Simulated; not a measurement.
# Electroresistance of NbB2/GaN/NbC, part 2 of 6

Aim: does the conductance of NbB2/GaN/NbC change when the barrier's polarity is reversed? The lower electrode is NbB2 AlB2(0001), the upper one NbC rock salt(111); the barrier is GaN zinc blende(111) (whole bilayers). In the first transport cell, after relaxation, the nearest pair of electrode and barrier is Nb–N at 2.09 Å, along the normal, at the lower face and Nb–Ga at 3.07 Å, at a slant, at the upper one. All share a net of side 3.11 Å, which strains the lower electrode by +0.0 %, the upper one by -2.3 % and the barrier by -3.3 %, against typed lattice constants near PBE's. The first steps treat the bulk electrodes alone.

PBE DFT, plane waves, PAW files (the session's first sound run).

So far: Starting point; Layer spacing of the electrode, 3 atoms, electrode NbB2 AlB2(0001).

### 3. Layer spacing of the electrode, 6 atoms, electrode NbC rock salt(111)

System of this step: NbC. It takes space group R-3m (No. 166, trigonal). The conventional cell has a = 3.110 Å, b = 3.110 Å, c = 7.918 Å, α = 90.00°, β = 90.00°, γ = 120.00°. Nearest to Nb lie 6 C at 2.23 Å. Nearest to C lie 6 Nb at 2.23 Å. Farther neighbours are not listed.

The electrode is held to the junction's net and relaxed along the normal; its spacing is used for the ideal lead layers.

Contents of input.yaml:

```yaml
crystal:
  lattice:
    - [3.11, 0.0, 0.0]
    - [-1.555, 2.6933390058, 0.0]
    - [0.0, 0.0, 7.9176495079]
  atoms:
    - { symbol: Nb, position: [0.0, 0.0, 0.0] }
    - { symbol: C, position: [0.3333333333, 0.6666666667, 0.1666666667] }
    - { symbol: Nb, position: [0.6666666667, 0.3333333333, 0.3333333333] }
    - { symbol: C, position: [0.0, 0.0, 0.5] }
    - { symbol: Nb, position: [0.3333333333, 0.6666666667, 0.6666666667] }
    - { symbol: C, position: [0.6666666667, 0.3333333333, 0.8333333333] }
kpoints:
  mp_grid: { grid: [12, 12, 4] }
scf:
  occupations: { method: fermi_dirac, width: 0.1 }
  max_iter: 150
hamiltonian:
  xc: pbe
relax:
  f_tol: 0.01
  max_steps: 40
  cell: { fix: [a, b, angles] }
```

Started as:

```bash
> dft run input.yaml --threads 4 --pin off --max-ram 12288MiB --backend cpu --events-out ev --progress --plain --runs-dir out
```

Numbers of over 12 decimals in the logs are rounded to 6 here.

Output:

```text
[...]
Crystal: 6 atoms, lattice volume = 66.320 Å³
Basis set: ecut = 420 eV, 1275 PW (Γ), exchange–correlation on 48×48×108 points (8 copies of the dense FFT grid, shifted against one another)
Bands: 32, of which v1, the nominal top of the filled ones, is band 26 counted from 1 (25 counted from 0)
Symmetry: 36 space group operations
[...]
k-points: 69 of 576
[...]
SCF iter   1: F=—  HF=-14412.884738 eV  |F-HF|=—  |Δ(HF+E_count)|=         —  Δρ=3.99e-3  dr2=1.30e-2  ethr=1.77e-3  ⟨swp⟩=5.0  Hψ=8866  notcnv=0
[...]
SCF iter   6: F=-14412.881362 eV  HF=-14412.881362 eV  |F-HF|=1.02e-9  |Δ(HF+E_count)|=   1.44e-8  Δρ=2.07e-6  dr2=2.84e-9  ethr=8.33e-11  ⟨swp⟩=1.8  Hψ=6673  notcnv=0
SCF 1 converged in 6 iterations: F = -14412.881362 eV  dr2 = 2.84e-9
[...]
relax step   1: F+E_penalty+E_count = -14412.88136200 eV  Δ(F+E_penalty+E_count) = +0.000e0 eV  max|allowed force component| = 2.778e-26 eV/Å  Δτ_max = 0.0000 Å  P = +6.447 GPa  Ω = 66.320 Å³  fix = [a, b, alpha, beta, gamma]  reactions: a +11.106, b +11.106 GPa  (6 SCF iters, dr2 threshold 1.00e-7 eV, accepted)
Crystal: 6 atoms, lattice volume = 65.683 Å³
[...]
SCF iter   5: F=-14412.882991 eV  HF=-14412.882991 eV  |F-HF|=7.60e-10  |Δ(HF+E_count)|=   1.08e-7  Δρ=5.18e-6  dr2=1.30e-8  ethr=1.18e-9  ⟨swp⟩=4.0  Hψ=6573  notcnv=0
SCF 2 converged in 5 iterations: F = -14412.882991 eV  dr2 = 1.30e-8
relax step   2: F+E_penalty+E_count = -14412.88299125 eV  Δ(F+E_penalty+E_count) = -1.629e-3 eV  max|allowed force component| = 7.231e-27 eV/Å  Δτ_max = 0.0000 Å  P = +9.646 GPa  Ω = 65.683 Å³  energy of the carried Pulay correction = +9.500e-4 eV  fix = [a, b, alpha, beta, gamma]  reactions: a +13.185, b +13.185 GPa  (5 SCF iters, dr2 threshold 6.00e-7 eV, accepted)
Crystal: 6 atoms, lattice volume = 65.984 Å³
[...]
SCF iter   4: F=-14412.884916 eV  HF=-14412.884916 eV  |F-HF|=1.00e-8  |Δ(HF+E_count)|=   5.64e-7  Δρ=1.77e-5  dr2=1.27e-7  ethr=1.18e-9  ⟨swp⟩=2.9  Hψ=8984  notcnv=0
SCF 3 converged in 4 iterations: F = -14412.884916 eV  dr2 = 1.27e-7
relax step   3: F+E_penalty+E_count = -14412.88491618 eV  Δ(F+E_penalty+E_count) = -1.925e-3 eV  max|allowed force component| = 4.769e-26 eV/Å  Δτ_max = 0.0000 Å  P = +8.116 GPa  Ω = 65.984 Å³  energy of the carried Pulay correction = +5.004e-4 eV  fix = [a, b, alpha, beta, gamma]  reactions: a +12.187, b +12.187 GPa  (4 SCF iters, dr2 threshold 6.00e-7 eV, accepted)
[...]
SCF iter   5: F=-14412.884473 eV  HF=-14412.884473 eV  |F-HF|=0.00e0  |Δ(HF+E_count)|=  1.13e-10  Δρ=9.00e-8  dr2=3.06e-12  ethr=1.00e-12  ⟨swp⟩=4.0  Hψ=6770  notcnv=0
SCF 4 converged in 5 iterations: F = -14412.884473 eV  dr2 = 3.06e-12
relax step   4: F+E_penalty+E_count = -14412.88447297 eV  Δ(F+E_penalty+E_count) = +4.432e-4 eV  max|allowed force component| = 1.286e-26 eV/Å  Δτ_max = 0.0000 Å  P = +8.108 GPa  Ω = 65.984 Å³  fix = [a, b, alpha, beta, gamma]  reactions: a +12.183, b +12.183 GPa  stress off target by 4.34e-2 GPa on what of the cell is left free  SCF on the basis re-selected at this cell (its energy is not comparable with the rows above)  (5 SCF iters)
basis re-selected at this cell: Δ(F+E_penalty+E_count) = +4.432e-4 eV, ΔP = -0.008 GPa vs the last step (what re-selecting the basis moved, of the pressure what is left beyond the Pulay correction that the steps carried, after the strain that the cell walked since its last selection, with what the two solves' SCF thresholds leave and, on support functions, any second-order correction that the steps lacked; it is no m [...]
SCF converged after 5 iterations
Free energy (F): -14412.884473 eV
[...]
Internal energy: -14412.809089 eV  (E = F + TS)
E sigma→0 (E₀):  -14412.846781 eV
Entropy (-TS):   -0.075384 eV (-12.564 meV/atom)
Fermi energy:    19.116973 eV
[...]
--- Stress (GPa, compression-positive) ---
       12.183192       0.000000       0.000000
        0.000000      12.183192      -0.000000
        0.000000      -0.000000      -0.043429
  P = ⅓ Tr σ = 8.1077 GPa (81.077 kbar)
--- Relaxed structure (3 steps of the walk, 3 accepted, 1 SCFs on fresh bases) ---
[...]
cell:  # Å, volume = 65.9841 Å³
    - [3.110000, 0, 0]
    - [-1.555000, 2.693339, 0]
    - [0, 0, 7.877495]
  atoms:
    - { symbol: Nb, position: [0, 0, 0] }
    - { symbol: C, position: [0.333333, 0.666667, 0.166667] }
    - { symbol: Nb, position: [0.666667, 0.333333, 0.333333] }
    - { symbol: C, position: [0, 0, 0.500000] }
    - { symbol: Nb, position: [0.333333, 0.666667, 0.666667] }
    - { symbol: C, position: [0.666667, 0.333333, 0.833333] }
```

The job ended after 3.2 s (4 threads of Intel Xeon 6975P-C (Granite Rapids), shared host; peak memory 0.52 GiB).

Relaxation path:

```tsv
step	energy less that of the first step (eV)	largest force component (eV/Å)	pressure (GPa)	volume (Å³)
1	0.0000	0.0000	6.45	66.32
2	-0.0016	0.0000	9.65	65.68
3	-0.0036	0.0000	8.12	65.98
4*	-0.0031	0.0000	8.11	65.98
```

Relaxation steps marked * repeat the geometry before them on a plane-wave basis chosen anew for their cell, so energy and pressure can jump there.

The run keeps the 36 symmetry operations that it works with, so distortions that break them were not tested.

```tsv
conventional cell, symmetrised	before	after	change
a (Å)	3.110	3.110	+0.0 %
b (Å)	3.110	3.110	+0.0 %
c (Å)	7.918	7.877	-0.5 %
volume (Å³/atom)	11.05	11.00	-0.5 %
```

Final coordinates:

```xyz
6
Lattice="3.1100 0.0000 0.0000 -1.5550 2.6933 0.0000 0.0000 0.0000 7.8775" Properties=species:S:1:pos:R:3 pbc="T T T"
Nb    0.0000    0.0000    0.0000
C     0.0000    1.7956    1.3129
Nb    1.5550    0.8978    2.6258
C     0.0000    0.0000    3.9387
Nb    0.0000    1.7956    5.2517
C     1.5550    0.8978    6.5646
```

Numbers from this step:

```
free energy  : -14412.8845 eV
Fermi energy : 19.12 eV
pressure     : 8.108 GPa
```

The cell shrank by 0.5 % in volume.

### 4. Relaxing the interfaces, polarity N face on the lower electrode

System of this step: NbB2/GaN/NbC. The cell holds 18 atoms: 4 B, 4 Nb, 4 N, 4 Ga and 2 C. Cell: a = 3.110 Å, b = 3.110 Å, c = 38.366 Å, α = 90.0°, β = 90.0°, γ = 120.0°. Vacuum lies along c.

The starting distances are typed guesses, too rough for a quantity that is exponential in distance. A short slab in vacuum serves: only the barrier and the layers next to it are taken over, and later cells can add or drop layers in the barrier's middle. The dipole correction removes the field that unlike faces would set up across the vacuum.

Contents of input.yaml:

```yaml
crystal:
  lattice:
    - [3.11, 0.0, 0.0]
    - [-1.555, 2.6933390058, 0.0]
    - [0.0, 0.0, 38.3657641213]
  atoms:
    - { symbol: B, position: [0.33333333, 0.66666667, 0.2085192406] }
    - { symbol: B, position: [0.66666667, 0.33333333, 0.2085192406] }
    - { symbol: Nb, position: [0.0, 0.0, 0.251786983] }
    - { symbol: B, position: [0.33333333, 0.66666667, 0.2950547255] }
    - { symbol: B, position: [0.66666667, 0.33333333, 0.2950547255] }
    - { symbol: Nb, position: [0.0, 0.0, 0.3383224679] }
    - { symbol: "N", position: [0.0, 0.0, 0.4008782401] }
    - { symbol: Ga, position: [0.33333333, 0.66666667, 0.4183957543] }
    - { symbol: "N", position: [0.33333333, 0.66666667, 0.470948297] }
    - { symbol: Ga, position: [0.66666667, 0.33333333, 0.4884658112] }
    - { symbol: "N", position: [0.66666667, 0.33333333, 0.5410183539] }
    - { symbol: Ga, position: [0.0, 0.0, 0.5585358681] }
    - { symbol: "N", position: [0.0, 0.0, 0.6110884108] }
    - { symbol: Ga, position: [0.33333333, 0.66666667, 0.628605925] }
    - { symbol: Nb, position: [0.66666667, 0.33333333, 0.688294368] }
    - { symbol: C, position: [0.0, 0.0, 0.7226898318] }
    - { symbol: Nb, position: [0.33333333, 0.66666667, 0.7570852956] }
    - { symbol: C, position: [0.66666667, 0.33333333, 0.7914807594] }
kpoints:
  mp_grid: { grid: [8, 8, 1] }
scf:
  occupations: { method: fermi_dirac, width: 0.1 }
  max_iter: 150
hamiltonian:
  xc: pbe
efield:
  axis: 3
  dipole_correction: true
relax:
  f_tol: 0.04
  max_steps: 90
output:
  forces: true
```

Output:

```text
[...]
Crystal: 18 atoms, lattice volume = 321.363 Å³
Basis set: ecut = 420 eV, 6225 PW (Γ), exchange–correlation on 48×48×540 points (8 copies of the dense FFT grid, shifted against one another)
Bands: 90, of which v1, the nominal top of the filled ones, is band 72 counted from 1 (71 counted from 0)
Symmetry: 6 space group operations
[...]
k-points: 10 of 64 (time reversal used)
[...]
SCF iter   1: F=—  HF=-36005.350656 eV  |F-HF|=—  |Δ(HF+E_count)|=         —  Δρ=6.89e-3  dr2=2.26e0  ethr=1.77e-3  p=-0.023 e·Å  D=-1.32e-2 V/Å  ΔV_dip=0.51 eV  dr2_dipole=1.78e0  V_vac-E_F(+/−)=6.53/6.03 eV  ⟨swp⟩=7.4  Hψ=4039  notcnv=0  defer=20
efield: sawtooth ramp at fractional position 0.9500 (placed from the atoms, in the widest stretch of the axis that holds none; the zero of the levels goes with the place), width 0.1000; the density the first Hamiltonian is built on has a dipole p = -0.023 e·Å; the dipole correction subtracts the counter field D = -1.32e-2 V/Å, which shifts the + side's vacuum level by +0.51 eV against the − side's; the planar-averaged density in the ramp window peaks in size at 5.1e-5 e/Å³
[...]
SCF iter   2: F=—  HF=-36005.313312 eV  |F-HF|=—  |Δ(HF+E_count)|=   3.73e-2  Δρ=3.15e-3  dr2=2.59e-1  ethr=1.57e-3  p=-0.014 e·Å  D=-8.07e-3 V/Å  ΔV_dip=0.31 eV  dr2_dipole=1.82e-1  V_vac-E_F(+/−)=6.51/6.20 eV  ⟨swp⟩=2.0  Hψ=1105  notcnv=0  defer=22
[...]
SCF iter   6: F=-36005.308612 eV  HF=-36005.308646 eV  |F-HF|=3.50e-5  |Δ(HF+E_count)|=   8.23e-6  Δρ=6.16e-5  dr2=3.45e-5  ethr=2.78e-8  p=-0.015 e·Å  D=-8.42e-3 V/Å  ΔV_dip=0.32 eV  dr2_dipole=3.04e-6  V_vac-E_F(+/−)=6.53/6.20 eV  ⟨swp⟩=4.0  Hψ=4225  notcnv=0
SCF 1 converged in 6 iterations: F = -36005.308612 eV  dr2 = 3.45e-5
[...]
relax step   1: F+E_penalty+E_count = -36005.30861150 eV  Δ(F+E_penalty+E_count) = +0.000e0 eV  max|allowed force component| = 2.728e0 eV/Å  Δτ_max = 0.0000 Å  (6 SCF iters, dr2 threshold 4.00e-5 eV, accepted)
[...]
SCF iter   1: F=—  HF=-36006.645608 eV  |F-HF|=—  |Δ(HF+E_count)|=         —  Δρ=1.82e-2  dr2=6.62e0  ethr=3.10e-3  p=-0.015 e·Å  D=-8.42e-3 V/Å  ΔV_dip=0.32 eV  dr2_dipole=4.94e0  V_vac-E_F(+/−)=6.60/6.27 eV  ⟨swp⟩=4.7  Hψ=2425  notcnv=0  defer=26
efield: sawtooth ramp at fractional position 0.9500 (handed on by an earlier solve), width 0.1000; the density the first Hamiltonian is built on has a dipole p = -0.015 e·Å; the dipole correction subtracts the counter field D = -8.42e-3 V/Å, which shifts the + side's vacuum level by +0.32 eV against the − side's; the planar-averaged density in the ramp window peaks in size at 1.2e-5 e/Å³
[...]
SCF iter   2: F=—  HF=-36006.350456 eV  |F-HF|=—  |Δ(HF+E_count)|=   2.95e-1  Δρ=8.79e-3  dr2=4.60e-1  ethr=3.10e-3  p=-0.021 e·Å  D=-1.20e-2 V/Å  ΔV_dip=0.46 eV  dr2_dipole=5.91e-2  V_vac-E_F(+/−)=6.52/6.06 eV  ⟨swp⟩=2.4  Hψ=1480  notcnv=0  defer=38
[...]
SCF iter   7: F=-36006.254133 eV  HF=-36006.254156 eV  |F-HF|=2.29e-5  |Δ(HF+E_count)|=   2.26e-6  Δρ=4.87e-5  dr2=2.82e-5  ethr=6.94e-8  p=-0.022 e·Å  D=-1.26e-2 V/Å  ΔV_dip=0.48 eV  dr2_dipole=6.96e-7  V_vac-E_F(+/−)=6.68/6.20 eV  ⟨swp⟩=4.0  Hψ=3636  notcnv=0
SCF 2 converged in 7 iterations: F = -36006.254133 eV  dr2 = 2.82e-5
relax step   2: F+E_penalty+E_count = -36006.25413348 eV  Δ(F+E_penalty+E_count) = -9.455e-1 eV  max|allowed force component| = 1.560e0 eV/Å  Δτ_max = 0.1987 Å  (7 SCF iters, dr2 threshold 1.00e-4 eV, accepted)
[...]
SCF iter   6: F=-36006.470502 eV  HF=-36006.470498 eV  |F-HF|=3.23e-6  |Δ(HF+E_count)|=   3.75e-5  Δρ=4.85e-5  dr2=6.81e-6  ethr=6.94e-8  p=-0.031 e·Å  D=-1.77e-2 V/Å  ΔV_dip=0.68 eV  dr2_dipole=5.47e-7  V_vac-E_F(+/−)=6.83/6.15 eV  ⟨swp⟩=3.8  Hψ=4179  notcnv=0
SCF 3 converged in 6 iterations: F = -36006.470502 eV  dr2 = 6.81e-6
relax step   3: F+E_penalty+E_count = -36006.47050169 eV  Δ(F+E_penalty+E_count) = -2.164e-1 eV  max|allowed force component| = 6.971e-1 eV/Å  Δτ_max = 0.1518 Å  (6 SCF iters, dr2 threshold 1.00e-4 eV, accepted)
[...]
relax step   4: F+E_penalty+E_count = -36006.52573760 eV  Δ(F+E_penalty+E_count) = -5.524e-2 eV  max|allowed force component| = 1.749e-1 eV/Å  Δτ_max = 0.1348 Å  (6 SCF iters, dr2 threshold 9.71e-5 eV, accepted)
[...]
relax step   5: F+E_penalty+E_count = -36006.52985467 eV  Δ(F+E_penalty+E_count) = -4.117e-3 eV  max|allowed force component| = 4.139e-2 eV/Å  Δτ_max = 0.0245 Å  (6 SCF iters, dr2 threshold 1.93e-6 eV, accepted)
SCF iter   1: F=—  HF=-36006.530789 eV  |F-HF|=—  |Δ(HF+E_count)|=         —  Δρ=7.12e-4  dr2=3.70e-3  ethr=2.83e-5  p=-0.031 e·Å  D=-1.73e-2 V/Å  ΔV_dip=0.66 eV  dr2_dipole=1.05e-4  V_vac-E_F(+/−)=6.81/6.15 eV  ⟨swp⟩=2.0  Hψ=1529  notcnv=0  defer=43
[...]
SCF iter   6: F=-36006.530072 eV  HF=-36006.530072 eV  |F-HF|=4.53e-8  |Δ(HF+E_count)|=   1.10e-7  Δρ=4.14e-6  dr2=6.34e-8  ethr=6.94e-11  p=-0.031 e·Å  D=-1.73e-2 V/Å  ΔV_dip=0.67 eV  dr2_dipole=5.26e-9  V_vac-E_F(+/−)=6.82/6.15 eV  ⟨swp⟩=6.0  Hψ=3837  notcnv=0
SCF 6 converged in 6 iterations: F = -36006.530072 eV  dr2 = 6.34e-8
relax step   6: F+E_penalty+E_count = -36006.53007174 eV  Δ(F+E_penalty+E_count) = -2.171e-4 eV  max|allowed force component| = 1.802e-2 eV/Å  Δτ_max = 0.0084 Å  (6 SCF iters, accepted)
SCF converged after 6 iterations
Free energy (F): -36006.530072 eV
[...]
Internal energy: -36006.386426 eV  (E = F + TS)
E sigma→0 (E₀):  -36006.458249 eV
Entropy (-TS):   -0.143645 eV (-7.980 meV/atom)
Fermi energy:    6.016282 eV
Dipole field:    D = -0.017412 V/Å  (p = -0.030923 e·Å, saw-weighted, corrected)
Work function:   Φ+ = 6.8196 eV   Φ− = 6.1516 eV
Levels:          The Fermi level and band energies are counted from a zero that moves with the ramp; work functions are not
[...]
--- Forces (eV/Å), atoms counted from 1 ---
  atom   1  B      0.00000000     0.00000000     0.00154934
  atom   2  B      0.00000000     0.00000000     0.00119732
  atom   3  Nb     0.00000000     0.00000000    -0.00343024
  atom   4  B      0.00000000     0.00000000     0.00531019
  atom   5  B     -0.00000000     0.00000000     0.00080571
  atom   6  Nb    -0.00000000     0.00000000    -0.00105224
  atom   7  N      0.00000000     0.00000000    -0.01335303
  atom   8  Ga     0.00000000    -0.00000000     0.01801657
  atom   9  N      0.00000000     0.00000000    -0.01053809
  atom  10  Ga     0.00000000     0.00000000     0.00637476
  atom  11  N      0.00000000     0.00000000    -0.00885819
  atom  12  Ga     0.00000000     0.00000000     0.00950831
  atom  13  N      0.00000000     0.00000000    -0.00785504
  atom  14  Ga     0.00000000     0.00000000     0.00251634
  atom  15  Nb     0.00000000     0.00000000    -0.00484564
  atom  16  C      0.00000000     0.00000000     0.00776717
  atom  17  Nb     0.00000000     0.00000000    -0.00557791
  atom  18  C     -0.00000000     0.00000000     0.00245001
  max |Σ_I F_I| component: 1.47e-5 eV/Å
--- Relaxed structure (6 steps of the walk, 6 accepted, 0 SCFs on fresh bases) ---
  F+E_penalty+E_count = -36006.53007174 eV   max|allowed force component| = 1.802e-2 eV/Å
  atoms:
    - { symbol: B, position: [0.333333, 0.666667, 0.214851] }
    - { symbol: B, position: [0.666667, 0.333333, 0.214868] }
    - { symbol: Nb, position: [0, 0, 0.257157] }
    - { symbol: B, position: [0.333333, 0.666667, 0.300686] }
    - { symbol: B, position: [0.666667, 0.333333, 0.300671] }
    - { symbol: Nb, position: [0, 0, 0.342111] }
    - { symbol: N, position: [0, 0, 0.396579] }
    - { symbol: Ga, position: [0.333333, 0.666667, 0.415603] }
    - { symbol: N, position: [0.333333, 0.666667, 0.466337] }
    - { symbol: Ga, position: [0.666667, 0.333333, 0.485234] }
    - { symbol: N, position: [0.666667, 0.333333, 0.535808] }
    - { symbol: Ga, position: [0, 0, 0.554782] }
    - { symbol: N, position: [0, 0, 0.605440] }
    - { symbol: Ga, position: [0.333333, 0.666667, 0.626326] }
    - { symbol: Nb, position: [0.666667, 0.333333, 0.691360] }
    - { symbol: C, position: [0, 0, 0.720528] }
    - { symbol: Nb, position: [0.333333, 0.666667, 0.759710] }
    - { symbol: C, position: [0.666667, 0.333333, 0.786694] }
```

The job ended after 19 s (4 threads; peak memory 1.1 GiB).

Relaxation path:

```tsv
step	energy less that of the first step (eV)	largest force component (eV/Å)
1	0.0000	2.7281
2	-0.9455	1.5597
3	-1.1619	0.6971
4	-1.2171	0.1749
5	-1.2212	0.0414
6	-1.2215	0.0180
```

Forces are held to the 6 operations that the run works with; a distortion that breaks them can't arise in this run.

The atoms that moved most (Å):

```tsv
atom	dx	dy	dz	length
B2	0.000	0.000	0.244	0.244
B1	0.000	0.000	0.243	0.243
N13	0.000	0.000	-0.217	0.217
B4	0.000	0.000	0.216	0.216
B5	0.000	0.000	0.215	0.215
Nb3	0.000	0.000	0.206	0.206
N11	0.000	0.000	-0.200	0.200
C18	0.000	0.000	-0.184	0.184
```

Numbers from this step:

| Property | Result |
| --- | --- |
| free energy | -36006.5301 eV |
| Fermi energy | 6.016 eV |
| work function, upper face | 6.820 eV |
| work function, lower face | 6.152 eV |
| dipole moment | -0.03092 e·Å |
| dipole field | -0.01741 V/Å |

The largest force component on a free atom ends at 0.018 eV/Å. The work functions of the outer faces are 6.15 and 6.82 eV.

[end of part 2 of 6]

[Logs are printed without paths, hosts, clocks, repeated set-up lines and the standing remarks that a program may print on its own settings, such as how far it seeks lower states.]

[Hosts, paths, dates, database ids (printed as entryN), source tags and the programs' standing remarks are cut or masked in the printed files.]
